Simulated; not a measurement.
# NO on Ba(100): change of the work function

Aim: the work function of Ba(100) at several coverages of NO (top site), and the dipole that each adsorbate carries.

Calculated with an electronic-structure code; plane-wave DFT, PBE-D3(BJ), built-in PAW, in the first sound run; inputs show where later runs differ.

Report form: the programs' logs are mostly left out.

In doubt: too few empty bands were carried (step 3), so the values of those runs are not to be relied on.

## 1. The structure

The cell holds 5 atoms: 5 Ba. Its edges and angles: a = 5.020 Å, b = 5.020 Å, c = 28.040 Å, α = 90.0°, β = 90.0°, γ = 90.0°. Vacuum lies along c.

## 2. The clean slab

The bare slab comes first, as the zero from which every change is counted. The two lowest layers are held at bulk places and the upper ones relax. The dipole correction removes the false field that a one-sided slab makes across the periodic vacuum, so each face gets a flat vacuum level of its own.

Input file input.yaml:

```yaml
crystal:
  lattice:
    - [5.02, 0.0, 0.0]
    - [0.0, 5.02, 0.0]
    - [0.0, 0.0, 28.04]
  atoms:
    - { symbol: Ba, position: [0.0, 0.0, 0.3209700428] }
    - { symbol: Ba, position: [0.5, 0.5, 0.4104850214] }
    - { symbol: Ba, position: [0.0, 0.0, 0.5] }
    - { symbol: Ba, position: [0.5, 0.5, 0.5895149786] }
    - { symbol: Ba, position: [0.0, 0.0, 0.6790299572] }
kpoints:
  mp_grid: { grid: [6, 6, 1] }
hamiltonian:
  xc: pbe
  dispersion: d3bj
scf:
  occupations: { method: fermi_dirac, width: 0.1 }
  convergence: { dr2_threshold: 1.0e-08 }
efield:
  axis: 3
  dipole_correction: true
  ramp_position: 0.97
  ramp_width: 0.06
relax:
  f_tol: 0.02
  max_steps: 60
  constraints: [{ sites: [0, 1] }]
output:
  write_potential: true
  write_density: true
  volumetric_format: npy
```

Launch:

```console
$ dft run input.yaml --threads 8 --pin off --max-ram 12288MiB --backend cpu --events-out ev --progress --plain --runs-dir out
```

Run time: 44 s. Hardware: 8 threads of Arm Neoverse N1, shared host; peak memory 1.3 GiB.

The steps of the relaxation:

```tsv
step	energy less that of the first step (eV)	largest force component (eV/Å)
1	0.0000	0.1279
2	-0.0067	0.0857
3	-0.0131	0.0138
4	-0.0138	0.0038
```

Forces are held to the 8 operations that the run works with; a distortion that breaks them can't arise in this run.

The atoms that moved most (Å):

```tsv
atom	dx	dy	dz	length
Ba4	0.000	0.000	-0.261	0.261
Ba5	0.000	0.000	-0.194	0.194
Ba3	0.000	0.000	-0.134	0.134
```

The relaxed structure:

```cif
data_structure
_symmetry_space_group_name_H-M 'P 1'
_symmetry_Int_Tables_number 1
_cell_length_a 5.0200
_cell_length_b 5.0200
_cell_length_c 28.0400
_cell_angle_alpha 90.000
_cell_angle_beta 90.000
_cell_angle_gamma 90.000
_cell_volume 706.62
loop_
_atom_site_label
_atom_site_type_symbol
_atom_site_fract_x
_atom_site_fract_y
_atom_site_fract_z
_atom_site_occupancy
Ba1 Ba 0.00000 0.00000 0.32097 1
Ba2 Ba 0.50000 0.50000 0.41049 1
Ba3 Ba 0.00000 0.00000 0.49521 1
Ba4 Ba 0.50000 0.50000 0.58022 1
Ba5 Ba 0.00000 0.00000 0.67210 1
```

Numbers from this step:

* energy at zero smearing: -29747.4162 eV
* work function, upper face: 2.369 eV
* dipole along the normal: 0.001065 e·Å

Running mean over 2.51 Å of the planar mean; the ramp of the sawtooth is left out. Table of electron's electrostatic potential energy less the Fermi level by z:

```tsv
z (Å)	electron's electrostatic potential energy less the Fermi level (eV)
3.5	2.37
4.0	2.37
4.5	2.36
5.0	2.34
5.5	2.28
6.0	2.17
6.5	1.91
7.0	1.30
7.5	0.0837
8.0	-1.37
8.5	-2.51
9.0	-3.00
9.5	-3.09
10.0	-3.03
10.5	-2.94
11.0	-2.88
11.5	-2.91
12.0	-3.07
12.5	-3.22
13.0	-3.23
13.5	-3.12
14.0	-3.07
14.5	-3.17
15.0	-3.23
15.5	-3.15
16.0	-2.96
16.5	-2.82
17.0	-2.75
17.5	-2.78
18.0	-2.90
18.5	-3.01
19.0	-2.90
19.5	-2.23
20.0	-0.948
20.5	0.488
21.0	1.53
21.5	2.00
22.0	2.20
22.5	2.30
23.0	2.34
23.5	2.36
24.0	2.36
24.5	2.37
```

The relaxation took 4 steps and lowered the energy by 0.014 eV; the largest force on the free atoms ends at 0.0038 eV/Å.

The work function of the upper face is 2.37 eV.

## 3. Adsorbate added, k-mesh 2×2×1, coverage 0.111 ML

System of this step: NO/Ba(100). The cell holds 47 atoms: 45 Ba, 1 N and 1 O. Its edges and angles: a = 15.060 Å, b = 15.060 Å, c = 31.886 Å, α = 90.0°, β = 90.0°, γ = 90.0°. Vacuum lies along c.

The clean slab as it ended is repeated in the plane and the adsorbate is set on one face; the cell's size fixes the coverage, and the k-mesh shrinks with it to keep the sampling density about even. Adsorbate and upper layers relax, since the dipole depends on the height.

Input file input.yaml:

```yaml
crystal:
  lattice:
    - [15.06, 0.0, 0.0]
    - [0.0, 15.06, 0.0]
    - [0.0, 0.0, 31.885767792]
  atoms:
    - { symbol: Ba, position: [0.0, 0.0, 0.2822575909] }
    - { symbol: Ba, position: [0.1666666667, 0.1666666667, 0.3609760968] }
    - { symbol: Ba, position: [0.0, 0.0, 0.4354792114] }
    - { symbol: Ba, position: [0.1666666667, 0.1666666667, 0.5102396582] }
    - { symbol: Ba, position: [0.0, 0.0, 0.5910401128] }
    - { symbol: Ba, position: [0.0, 0.3333333333, 0.2822575909] }
    - { symbol: Ba, position: [0.1666666667, 0.5, 0.3609760968] }
    - { symbol: Ba, position: [0.0, 0.3333333333, 0.4354792114] }
    - { symbol: Ba, position: [0.1666666667, 0.5, 0.5102396582] }
    - { symbol: Ba, position: [0.0, 0.3333333333, 0.5910401128] }
    - { symbol: Ba, position: [0.0, 0.6666666667, 0.2822575909] }
    - { symbol: Ba, position: [0.1666666667, 0.8333333333, 0.3609760968] }
    - { symbol: Ba, position: [0.0, 0.6666666667, 0.4354792114] }
    - { symbol: Ba, position: [0.1666666667, 0.8333333333, 0.5102396582] }
    - { symbol: Ba, position: [0.0, 0.6666666667, 0.5910401128] }
    - { symbol: Ba, position: [0.3333333333, 0.0, 0.2822575909] }
    - { symbol: Ba, position: [0.5, 0.1666666667, 0.3609760968] }
    - { symbol: Ba, position: [0.3333333333, 0.0, 0.4354792114] }
    - { symbol: Ba, position: [0.5, 0.1666666667, 0.5102396582] }
    - { symbol: Ba, position: [0.3333333333, 0.0, 0.5910401128] }
    - { symbol: Ba, position: [0.3333333333, 0.3333333333, 0.2822575909] }
    - { symbol: Ba, position: [0.5, 0.5, 0.3609760968] }
    - { symbol: Ba, position: [0.3333333333, 0.3333333333, 0.4354792114] }
    - { symbol: Ba, position: [0.5, 0.5, 0.5102396582] }
    - { symbol: Ba, position: [0.3333333333, 0.3333333333, 0.5910401128] }
    - { symbol: Ba, position: [0.3333333333, 0.6666666667, 0.2822575909] }
    - { symbol: Ba, position: [0.5, 0.8333333333, 0.3609760968] }
    - { symbol: Ba, position: [0.3333333333, 0.6666666667, 0.4354792114] }
    - { symbol: Ba, position: [0.5, 0.8333333333, 0.5102396582] }
    - { symbol: Ba, position: [0.3333333333, 0.6666666667, 0.5910401128] }
    - { symbol: Ba, position: [0.6666666667, 0.0, 0.2822575909] }
    - { symbol: Ba, position: [0.8333333333, 0.1666666667, 0.3609760968] }
    - { symbol: Ba, position: [0.6666666667, 0.0, 0.4354792114] }
    - { symbol: Ba, position: [0.8333333333, 0.1666666667, 0.5102396582] }
    - { symbol: Ba, position: [0.6666666667, 0.0, 0.5910401128] }
    - { symbol: Ba, position: [0.6666666667, 0.3333333333, 0.2822575909] }
    - { symbol: Ba, position: [0.8333333333, 0.5, 0.3609760968] }
    - { symbol: Ba, position: [0.6666666667, 0.3333333333, 0.4354792114] }
    - { symbol: Ba, position: [0.8333333333, 0.5, 0.5102396582] }
    - { symbol: Ba, position: [0.6666666667, 0.3333333333, 0.5910401128] }
    - { symbol: Ba, position: [0.6666666667, 0.6666666667, 0.2822575909] }
    - { symbol: Ba, position: [0.8333333333, 0.8333333333, 0.3609760968] }
    - { symbol: Ba, position: [0.6666666667, 0.6666666667, 0.4354792114] }
    - { symbol: Ba, position: [0.8333333333, 0.8333333333, 0.5102396582] }
    - { symbol: Ba, position: [0.6666666667, 0.6666666667, 0.5910401128] }
    - { symbol: "N", position: [0.0, 0.0, 0.6807353028] }
    - { symbol: O, position: [0.0, 0.0, 0.7177424091] }
kpoints:
  mp_grid: { grid: [2, 2, 1] }
hamiltonian:
  xc: pbe
  dispersion: d3bj
scf:
  occupations: { method: fermi_dirac, width: 0.1 }
  convergence: { dr2_threshold: 1.0e-08 }
efield:
  axis: 3
  dipole_correction: true
  ramp_position: 0.97
  ramp_width: 0.06
relax:
  f_tol: 0.02
  max_steps: 60
  constraints:
    - { sites: [0, 1, 5, 6, 10, 11, 15, 16, 20, 21, 25, 26, 30, 31, 35, 36, 40, 41] }
output:
  bader: true
  write_potential: true
  write_density: true
  volumetric_format: npy
```

Elapsed: 86 min, on 8 threads; peak memory 11 GiB.

The run finished; it serves as a test, and its numbers are not taken as the result.

## 4. Adsorbate added, k-mesh 3×3×1, coverage 0.25 ML

System of this step: NO/Ba(100). The cell holds 22 atoms: 20 Ba, 1 N and 1 O. Its edges and angles: a = 10.040 Å, b = 10.040 Å, c = 31.886 Å, α = 90.0°, β = 90.0°, γ = 90.0°. Vacuum lies along c.

Another coverage, to see how the dipoles act on each other as their distance changes.

Input file input.yaml:

```yaml
crystal:
  lattice:
    - [10.04, 0.0, 0.0]
    - [0.0, 10.04, 0.0]
    - [0.0, 0.0, 31.885767792]
  atoms:
    - { symbol: Ba, position: [0.0, 0.0, 0.2822575909] }
    - { symbol: Ba, position: [0.25, 0.25, 0.3609760968] }
    - { symbol: Ba, position: [0.0, 0.0, 0.4354792114] }
    - { symbol: Ba, position: [0.25, 0.25, 0.5102396582] }
    - { symbol: Ba, position: [0.0, 0.0, 0.5910401128] }
    - { symbol: Ba, position: [0.0, 0.5, 0.2822575909] }
    - { symbol: Ba, position: [0.25, 0.75, 0.3609760968] }
    - { symbol: Ba, position: [0.0, 0.5, 0.4354792114] }
    - { symbol: Ba, position: [0.25, 0.75, 0.5102396582] }
    - { symbol: Ba, position: [0.0, 0.5, 0.5910401128] }
    - { symbol: Ba, position: [0.5, 0.0, 0.2822575909] }
    - { symbol: Ba, position: [0.75, 0.25, 0.3609760968] }
    - { symbol: Ba, position: [0.5, 0.0, 0.4354792114] }
    - { symbol: Ba, position: [0.75, 0.25, 0.5102396582] }
    - { symbol: Ba, position: [0.5, 0.0, 0.5910401128] }
    - { symbol: Ba, position: [0.5, 0.5, 0.2822575909] }
    - { symbol: Ba, position: [0.75, 0.75, 0.3609760968] }
    - { symbol: Ba, position: [0.5, 0.5, 0.4354792114] }
    - { symbol: Ba, position: [0.75, 0.75, 0.5102396582] }
    - { symbol: Ba, position: [0.5, 0.5, 0.5910401128] }
    - { symbol: "N", position: [0.0, 0.0, 0.6807353028] }
    - { symbol: O, position: [0.0, 0.0, 0.7177424091] }
kpoints:
  mp_grid: { grid: [3, 3, 1] }
hamiltonian:
  xc: pbe
  dispersion: d3bj
scf:
  occupations: { method: fermi_dirac, width: 0.1 }
  convergence: { dr2_threshold: 1.0e-08 }
efield:
  axis: 3
  dipole_correction: true
  ramp_position: 0.97
  ramp_width: 0.06
relax:
  f_tol: 0.02
  max_steps: 60
  constraints: [{ sites: [0, 1, 5, 6, 10, 11, 15, 16] }]
output:
  bader: true
  dos: { projected: true, e_range: [-8, 4] }
  write_potential: true
  write_density: true
  volumetric_format: npy
  elf: true
```

Elapsed: 7.3 min, on 8 threads; peak memory 6.8 GiB; 57 min of CPU time.

This run has no spin polarisation although its electron count is odd.

The steps of the relaxation:

```tsv
step	energy less that of the first step (eV)	largest force component (eV/Å)
1	0.0000	1.4790
2	-0.1726	1.0410
3	-0.1487	0.8510
4	-0.1993	0.4278
5	-0.2017	0.0823
6	-0.2024	0.0046
```

Relaxation step 3 was tried and not accepted.

Forces are held to the 8 operations that the run works with; a distortion that breaks them can't arise in this run.

The atoms that moved most (Å):

```tsv
atom	dx	dy	dz	length
N21	0.000	0.000	-0.259	0.259
O22	0.000	0.000	-0.238	0.238
Ba5	0.000	0.000	0.102	0.102
Ba10	0.000	0.000	0.098	0.098
Ba15	0.000	0.000	0.098	0.098
Ba20	0.000	0.000	0.064	0.064
Ba9	0.036	-0.036	0.002	0.052
Ba4	0.036	0.036	0.002	0.052
```

The relaxed structure:

```xyz
22
Lattice="10.0400 0.0000 0.0000 0.0000 10.0400 0.0000 0.0000 0.0000 31.8858" Properties=species:S:1:pos:R:3
Ba    0.0000    0.0000    9.0000
Ba    2.5100    2.5100   11.5100
Ba    0.0000    0.0000   13.8732
Ba    2.5465    2.5465   16.2718
Ba    0.0000    0.0000   18.9482
Ba    0.0000    5.0200    9.0000
Ba    2.5100    7.5300   11.5100
Ba    0.0000    5.0200   13.8879
Ba    2.5465    7.4935   16.2718
Ba    0.0000    5.0200   18.9442
Ba    5.0200    0.0000    9.0000
Ba    7.5300    2.5100   11.5100
Ba    5.0200    0.0000   13.8879
Ba    7.4935    2.5465   16.2718
Ba    5.0200    0.0000   18.9442
Ba    5.0200    5.0200    9.0000
Ba    7.5300    7.5300   11.5100
Ba    5.0200    5.0200   13.8410
Ba    7.4935    7.4935   16.2718
Ba    5.0200    5.0200   18.9102
N     0.0000    0.0000   21.4471
O     0.0000    0.0000   22.6481
```

Numbers from this step:

- energy at zero smearing: -119938.7511 eV
- work function, upper face: 3.227 eV
- work function, lower face: 2.376 eV
- dipole along the normal: -0.4739 e·Å
- step between the vacuum levels: 0.8507 eV

The density of states has structure finer than the step of the table below, so its rows give means over 0.2 eV, whole bins alone (the curve runs from -8 to 1.23 eV). Peaks (eV: height): -7.07: 400, -0.99: 57.3, 0.00: 106, 0.12: 112, 0.60: 107, 0.69: 106.

The density of states by energy, zero at the Fermi level; means over each step:

energy (eV), density of states (states/eV a cell) and a bar:
```
     -7.2          0 
     -7.0         60 #######################
     -6.8          0 
     -6.6          0 
     -6.4          0 
     -6.2          0 
     -6.0          0 
     -5.8          0 
     -5.6          0 
     -5.4          0 
     -5.2          0 
     -5.0          0 
     -4.8          0 
     -4.6          0 
     -4.4          0 
     -4.2          0 
     -4.0          0 
     -3.8          0 
     -3.6          0 
     -3.4          0 
     -3.2          0 
     -3.0          0 
     -2.8          0 
     -2.6          0 
     -2.4          2 #
     -2.2          6 ##
     -2.0          5 ##
     -1.8          3 #
     -1.6         11 ####
     -1.4          7 ###
     -1.2          4 ##
     -1.0         23 #########
     -0.8         20 ########
     -0.6         33 #############
     -0.4         29 ###########
     -0.2         38 ###############
      0.0         37 ##############
      0.2         40 ################
      0.4         35 ##############
      0.6         78 ##############################
      0.8         65 #########################
      1.0         53 #####################
```

Projected DOS per atom over height of the atomic layer and energy from the Fermi level. Layers: Ba4 Ba4 Ba4 Ba4 Ba4 N O from below.

Ten even steps from '_' (0.0 states/eV) to '@' (7.4 states/eV), each cell a mean:
```
______________
______________
__________==::
....__........
..........____
______________
______________
______________
______________
______________
______________
______________
______________
______________
______________
______________
______________
______________
______________
__________%%@@
______________
______________
```
Columns: height of the atomic layer (Å) from 9 to 22.6 (not evenly spaced); rows upwards: energy from the Fermi level (eV) from -7.96 to 1.15.

Valence density in the ca plane at fractional y = 0.000, with atoms of Ba and N and O within 0.2 Å of it. It is the smooth field of the valence electrons, not physical close to the nuclei.

Ten steps, logarithmic in the rise over the least value, from '0' (0.0 e/Å³) to '9' (6.7 e/Å³), each cell a mean:
```
56531100013565565346887897410000000000000000
65421000012456664234555564200000000000000000
43211000001234432112222221100000000000000000
21110000001111111000000000000000000000000000
11100000000000000000000000000000000000000000
11000000000000000000000000000000000000000000
11000000000000000000000000000000000000000000
11100000001111110000000000000000000000000000
32111000011122321000000000000000000000000000
55321100111345553100000000000000000000000000
66531111112566665310000000000000000000000000
46631111113564466310000000000000000000000000
56531111113565565310000000000000000000000000
66421101112456664200000000000000000000000000
43211000111234432100000000000000000000000000
21110000011111111000000000000000000000000000
11100000000011000000000000000000000000000000
11000000000000000000000000000000000000000000
11000000000000000000000000000000000000000000
11100000000111100000000000000000000000000000
32110000001122321111111110000000000000000000
54311000011345553223433333100000000000000000
66531100012566665335776776310000000000000000
46631100013564465447888998510000000000000000
```
Columns run along c (16.0 Å, from fractional 0.44 to 0.94 of the cell), rows up along a (10.0 Å). Atoms in or near the plane, at fractional coordinates: Ba at (0.59, 0.00), Ba at (0.59, 0.50), N at (0.67, 0.00), O at (0.71, 0.00).

Electrostatic potential energy in the ca plane at fractional y = 0.000, with atoms of Ba and N and O within 0.2 Å of it. With pseudopotentials it is smooth inside the atoms' cores, unlike the true potential.

Values in eV, 13 rows by 16 columns, each cell a mean:
```
-32  -3   3  -1 -29 -34  -5 -23 -23  -6   4   4   4   4   4   4
 -7   1   3   2  -6  -8   1   3   3   4   4   4   4   4   4   4
  2   3   3   3   2   2   3   4   4   4   4   4   4   4   4   4
  3   3   3   3   3   2   3   3   4   4   4   4   4   4   4   4
 -3   2   3   2  -3  -4   0   2   3   4   4   4   4   4   4   4
-27  -2   3   0 -24 -30  -5   2   3   3   4   4   4   4   4   4
-37  -5   3  -2 -34 -39  -8   1   3   3   4   4   4   4   4   4
-20  -1   3   0 -18 -23  -3   2   3   3   4   4   4   4   4   4
  0   2   3   3   0  -1   1   3   3   4   4   4   4   4   4   4
  3   3   3   3   3   2   3   4   4   4   4   4   4   4   4   4
  1   3   3   3   1   1   3   4   4   4   4   4   4   4   4   4
-13   0   3   1 -11 -14   0   1   2   4   4   4   4   4   4   4
-36  -4   3  -2 -32 -37  -7 -32 -33 -11   4   4   4   4   4   4
```
Columns run along c (16.0 Å, from fractional 0.44 to 0.94 of the cell; values clipped at the 3rd and 97th percentile), rows up along a (10.0 Å). Atoms in or near the plane, at fractional coordinates: Ba at (0.59, 0.00), Ba at (0.59, 0.50), N at (0.67, 0.00), O at (0.71, 0.00).

ELF in the ca plane at fractional y = 0.000, with atoms of Ba and N and O within 0.2 Å of it. It is the smooth field of the valence electrons, not physical close to the nuclei.

Values, 13 rows by 16 columns, each cell a mean:
```
0.68 0.31 0.31 0.20 0.73 0.64 0.42 0.71 0.65 0.74 0.10 0.00 0.00 0.00 0.00 0.00
0.44 0.18 0.45 0.20 0.40 0.49 0.16 0.45 0.24 0.37 0.04 0.00 0.00 0.00 0.00 0.00
0.30 0.41 0.49 0.50 0.27 0.14 0.10 0.06 0.01 0.03 0.01 0.00 0.00 0.00 0.00 0.00
0.38 0.45 0.49 0.56 0.41 0.24 0.17 0.06 0.00 0.00 0.00 0.00 0.00 0.00 0.00 0.00
0.30 0.21 0.51 0.32 0.26 0.33 0.09 0.06 0.02 0.00 0.00 0.00 0.00 0.00 0.00 0.00
0.74 0.27 0.47 0.22 0.73 0.75 0.37 0.05 0.04 0.01 0.00 0.00 0.00 0.00 0.00 0.00
0.49 0.39 0.45 0.27 0.61 0.43 0.53 0.05 0.05 0.01 0.00 0.00 0.00 0.00 0.00 0.00
0.72 0.21 0.49 0.21 0.67 0.76 0.28 0.05 0.04 0.01 0.00 0.00 0.00 0.00 0.00 0.00
0.21 0.26 0.51 0.40 0.20 0.20 0.09 0.07 0.01 0.00 0.00 0.00 0.00 0.00 0.00 0.00
0.45 0.48 0.48 0.58 0.46 0.27 0.17 0.05 0.00 0.00 0.00 0.00 0.00 0.00 0.00 0.00
0.22 0.34 0.49 0.43 0.19 0.12 0.08 0.11 0.03 0.08 0.01 0.00 0.00 0.00 0.00 0.00
0.61 0.18 0.42 0.16 0.56 0.67 0.23 0.60 0.37 0.50 0.05 0.00 0.00 0.00 0.00 0.00
0.58 0.36 0.29 0.23 0.67 0.51 0.46 0.61 0.64 0.75 0.11 0.00 0.00 0.00 0.00 0.00
```
Columns run along c (16.0 Å, from fractional 0.44 to 0.94 of the cell), rows up along a (10.0 Å). Atoms in or near the plane, at fractional coordinates: Ba at (0.59, 0.00), Ba at (0.59, 0.50), N at (0.67, 0.00), O at (0.71, 0.00).

The relaxation took 6 steps and lowered the energy by 0.20 eV; the largest force on the free atoms ends at 0.0046 eV/Å.

By hand: a sheet of dipoles makes a step −p/(ε₀A) in the electron's potential. With e/ε₀ = 180.95 V·Å, p = -0.4739 e·Å and A = 100.80 Å², that is −180.95 × (-0.4739) / 100.80 = +0.851 eV, and the two vacuum levels of the run differ by +0.851 eV.

The covered face has 3.23 eV, +0.86 eV against the clean one; the bare back face has moved by -0.00 eV, a measure of how thin the slab is.

(Continued in part 2 of 2.)

[Logs are printed without paths, hosts, clocks, repeated set-up lines and the standing remarks that a program may print on its own settings, such as how far it seeks lower states.]

[Hosts, paths, dates, database ids (printed as entryN), source tags and the programs' standing remarks are cut or masked in the printed files.]

[Maps of the electrostatic potential energy from the program leave out the sawtooth potential of an applied field or a dipole correction, so their vacuum need not be flat; planar profiles and work functions include it.]

[The density of states shown here was stored with 400 of the rows of the run's finer table, so its peaks can read low, often by over a quarter, or be missed, and its means over a window can be off by a tenth or more.]
